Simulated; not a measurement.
# TiO2 monolayer (1T): optical mode 3 A1g against strain, fitted and tested on a withheld row

System: TiO2 monolayer (1T), 1 Ti and 2 O in the cell. From the study “TiO2 monolayer (1T) under biaxial strain in the plane of the sheet”.

Method: DFT PBE, scalar-relativistic, plane waves, PAW; PAW set soft_1. Settings shared by all rows: cutoff 420 eV, 9×9×1 k-mesh. These are harmonic frequencies at zero temperature: anharmonic shifts, linewidths and thermal expansion are left out. The starting cell was built on a prototype and not taken from a measurement. Only the zone centre was solved, so an instability at another wavevector cannot show here. In a sheet the LO-TO splitting vanishes at the zone centre, so no such term is missing here.

Optical modes are counted from below at rest and tracked from member to member by their patterns, and modes that stay within 0.3 cm⁻¹ of each other stand once; labels, where given, are those at rest; imaginary frequencies occur in the series; the cell is clamped and the atoms are relaxed.

Computed values, one withheld:

```
strain (%)  optical mode 3 A1g (cm⁻¹)
        -3                     604.92
        -2                     595.81
        -1                     586.60
         0                     577.28
         1                     567.87
         2                     558.35
         3                     548.72
         4                     538.96
         5                          ?
```

Choose a law, fit it, and give the withheld optical mode 3 A1g (strain = 5 %).

**Law.** A mode that keeps its pattern shifts smoothly with strain, linearly at first; a cubic holds the slope and its change. In symbols, ω = c0 + c1 x + c2 x² + c3 x³, x in %, with optical mode 3 A1g in cm⁻¹.

**Fit.** Least squares on 8 rows gives c0 = 577.286, c1 = -9.3613, c2 = -0.051937 and c3 = -7.3232e-4.

```
strain (%)  computed      fit  computed − fit
        -3    604.92  604.922          -0.002
        -2    595.81  595.807           0.003
        -1    586.60  586.596           0.004
         0    577.28  577.286          -0.006
         1    567.87  567.872          -0.002
         2    558.35  558.350           0.000
         3    548.72  548.715           0.005
         4    538.96  538.963          -0.003
```

At zero strain the mode shifts by -9.36 cm⁻¹, or -1.62 %, for each percent of strain.

**Prediction.** At strain = 5 % the law predicts 529.090 cm⁻¹. The computed value is 529.08 cm⁻¹, 0.010 below the prediction (under 0.1 % of it). The row lies beyond the fitted rows, so this is an extrapolation. The miss is 2.6 times the rms residual of the fit, 0.004.

Measured cost of this study's runs, whether or not they are used above (PBE, TiO2, 3 atoms, k-mesh 9×9×1, cutoff 420 eV), all on 4 threads of Arm Neoverse V1, shared host:

| run | runs | wall time |
| --- | --- | --- |
| cell relaxation | 3 | 2.6 to 9.1 s each |
| DFPT phonons | 9 | 15 to 20 s each |
| relaxation of atoms | 8 | 3.7 to 4.3 s each |

[Logs are printed without paths, hosts, clocks, repeated set-up lines and the standing remarks that a program may print on its own settings, such as how far it seeks lower states.]

[Hosts, paths, dates, database ids (printed as entryN), source tags and the programs' standing remarks are cut or masked in the printed files.]
